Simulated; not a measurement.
# Splitting and covalency of the e_g levels at the R point in cubic KAuF₃

In a cubic perovskite fluoride the metal e_g orbitals point straight at the anions. Their coupling to the anion p orbitals sets the width of the σ-antibonding (σ*) band and its response to a change of bond length. We ask how far the bonding and antibonding e_g levels of KAuF₃ split at the zone corner R, how much fluorine character the upper one has, and how the hopping behind both varies with distance. The crystal is a hypothetical one: an ideal cubic cell, treated without spin polarisation.

## From hopping to a two-level problem

We keep Au d and F p orbitals, taken as orthogonal, with hopping only between nearest Au–F and nearest F–F neighbours. In the Slater–Koster scheme the z² orbital couples to the bond-directed p orbital with $V_{pd\sigma}$ along z, and with $-V_{pd\sigma}/2$ along x and y.

Each axis carries two anions around the metal. Since p is odd, their Bloch sum gives a factor $2\sin(ka/2)$, apart from a phase, where $k$ is the wave-vector component along that axis and $a$ the cubic lattice constant. At Γ the sines vanish, and the e_g level sits at $\varepsilon_d$. At R, where $\mathbf k=(\pi/a)(1,1,1)$, each sine is one, and the squared coupling is

$$4V_{pd\sigma}^2\left(1+\tfrac14+\tfrac14\right)=6V_{pd\sigma}^2 .$$

The p orbitals also couple among themselves. With their outward lobes in phase, the three bond-directed Bloch states at R are linked pairwise by $-4t_{pp}$. The symmetric a₁g combination falls by $8t_{pp}$ and the e_g pair rises by $4t_{pp}$. Only the e_g pair meets the metal e_g orbitals, so that

$$E_\pm=\frac{\varepsilon_d+\varepsilon_p'}{2}\pm\rho,\qquad \rho=\sqrt{\delta^2+6V_{pd\sigma}^2},$$

$$\varepsilon_p'=\varepsilon_{p\sigma}+4t_{pp},\qquad \delta=\frac{\varepsilon_d-\varepsilon_p'}{2}.$$

The eigenvector of the upper level has d weight $w_d=\tfrac12(1+\delta/\rho)$. This tends to one for vanishing hopping with $\delta>0$, and to one half for equal levels.

## Dependence on bond length

The tails of two muffin-tin d orbitals couple as $d^{-5}$, where $d$ is the distance between the atoms. A hopping has the units of $\hbar^2/m$ divided by a length squared, so a factor $r_d^3$ must accompany $d^{-5}$, and each d orbital contributes $r_d^{3/2}$, with $r_d$ its characteristic radius. If the p orbital brings in no length of its own, as in Harrison's scheme, units fix the rest:

$$V_{pd}\propto\frac{\hbar^2}{m}\,\frac{r_d^{3/2}}{d^{7/2}} .$$

Giving the p orbital its own radius, through a factor $r_p^{1/2}$, would make the exponent 4 instead. The power 7/2 is therefore a model result, and a calculation at one bond length does not test it.

## The numbers for KAuF₃

The bond length comes from a relaxation in the local density approximation (LDA). The levels and hoppings were obtained by projecting the computed bands onto localised orbitals. Energies of levels are counted from the Fermi level.

| quantity | symbol | value | unit | origin |
| --- | --- | --- | --- | --- |
| metal-anion distance | $d$ | 2.164 | Å | from the cell |
| on-site level of the e_g orbitals, from the Fermi level | $\varepsilon_d$ | −2.559 | eV | computed [1] |
| on-site level of the anion p orbital along the bond | $\varepsilon_{p\sigma}$ | −5.664 | eV | computed [1] |
| size of the hopping z² to p_z along z | $∣V_{pd\sigma}∣$ | 1.636 | eV | computed [1] |
| size of the hopping t₂g to p across the bond | $∣V_{pd\pi}∣$ | 0.7397 | eV | computed [1] |
| size of the hopping between bond-directed p orbitals of neighbouring anions | $t_{pp}$ | 0.3700 | eV | computed [1] |

[1] Computed: unnamed code, constrained RPA on LDA, plane waves, PAW.

The e_g combination of p orbitals lies at

$$\varepsilon_p'=-5.664+4\times0.3700=-4.184\ \text{eV}.$$

Half the distance between the two uncoupled levels is

$$\delta=\frac{-2.559-(-4.184)}{2}=0.8125\ \text{eV},$$

and half the splitting is

$$\rho=\sqrt{0.8125^2+6\times1.636^2}=4.089\ \text{eV}.$$

The two levels follow:

$$E_+=\frac{-2.559-4.184}{2}+4.089=0.7175\ \text{eV},$$

$$E_-=\frac{-2.559-4.184}{2}-4.089=-7.461\ \text{eV}.$$

Their splitting is

$$E_+-E_-=2\times4.089=8.178\ \text{eV}.$$

The d weight of the antibonding state is

$$w_d=\frac12\left(1+\frac{0.8125}{4.089}\right)=0.599 .$$

About 40 % of this state is thus on fluorine: it is strongly covalent, because the summed coupling $\sqrt6\,|V_{pd\sigma}|$ far outweighs $\delta$, half the distance between the levels. From Γ to R the σ* band rises by

$$W_{\sigma^*}=0.7175-(-2.559)=3.277\ \text{eV}.$$

The π hopping does not enter the e_g problem. The ratio

$$\left|\frac{V_{pd\sigma}}{V_{pd\pi}}\right|=\frac{1.636}{0.7397}=2.21$$

shows how much more strongly the orbitals couple along the bond than across it.

## Comparison with the full bands

The reference is the set of Kohn–Sham levels from the same LDA calculation whose bands were projected to obtain the parameters. The comparison therefore tests the truncation to nearest neighbours, not LDA itself.

| quantity | model | reference value | unit | model less reference |
| --- | --- | --- | --- | --- |
| antibonding e_g level at R, against the Kohn-Sham level solved directly | 0.7175 | 1.002 (a) | eV | −0.284 |
| bonding e_g level at R | −7.461 | −7.588 (a) | eV | +0.13 |
| splitting | 8.178 | 8.591 (a) | eV | −0.41 (−4.8 %) |
| antibonding level at R less the e_g level at Γ | 3.277 | 3.462 (a) | eV | −0.19 (−5.3 %) |

(a) Full calculation, as in [1].

The model splitting is 4.8 % too small. Diagonal shifts from the omitted d–d and p–p hoppings are a poor explanation: the splitting changes by only $\delta/\rho\approx0.2$ of any change in level separation, so a few tenths of an eV there contribute less than 0.1 eV. It is, however, almost proportional to the p–d coupling. Symmetry leaves just one d and one p combination of each e_g type at R, whatever the range of the hopping. Since the projected orbitals reproduce the bands closely, more distant p–d hoppings must together strengthen the coupling by about 5 %. The full calculation bears out the direction: the hoppings to the next shell of anions are only some hundredths of an eV, but with the phases at R they add to the nearest-neighbour coupling.

The diagonal shifts do appear in the sum of the two levels, which the square root leaves unchanged. In the full bands this sum is about 0.16 eV higher than in the model, so the mean level should lie about 0.08 eV higher. That is why the antibonding level misses by more than the bonding one.

## How far the result carries

A local functional can misplace d and p levels relative to each other by something like 1 eV. Such an error would change the splitting by about 0.2 eV and the d weight by about 0.06, leaving the state strongly mixed. The weight also depends on the choice of orbitals and energy window, and is not a directly measurable quantity.

The bond length matters more for the splitting. With the levels held fixed, a bond 1 % longer lowers the hopping by about 3.5 % and the splitting by roughly 0.3 eV. LDA commonly errs by about this much, towards short bonds.

For gold there are further limits. Spin–orbit coupling, absent from the model, is strong in the 5d shell and mixes e_g with t₂g states. Divalent gold also tends to disproportionate into monovalent and trivalent gold, which would make the metal sites and their bond lengths unequal. The single pair of e_g levels found here belongs to the undistorted, non-magnetic cell.

## A rule of thumb

When $\delta$ is small beside $\sqrt6\,|V_{pd\sigma}|$, the e_g splitting at R is close to $2\sqrt6\,|V_{pd\sigma}|$, or about five times the σ hopping, and the antibonding state is shared almost evenly between metal and anions. In KAuF₃ the splitting follows this to within several per cent, while the sharing, about 60 to 40 in favour of the metal, is less even. The rule fails when the p and d levels lie far apart or when distant hoppings are large; its extension to other bond lengths rests on the assumed $d^{-7/2}$ law.

Measured cost of this study's runs, whether or not they are used above (LDA, KAuF3, 5 atoms, cutoff 420 eV), on shared hosts:

| run | k-mesh | screening k-mesh | hardware | wall time |
| --- | --- | --- | --- | --- |
| cell relaxation | 6×6×6 | – | 4 threads of Arm Neoverse V2 | 4.8 s |
| SCF and constrained RPA | 8×8×8 | 4×4×4 | 4 threads of Arm Neoverse V1 | 4 min |
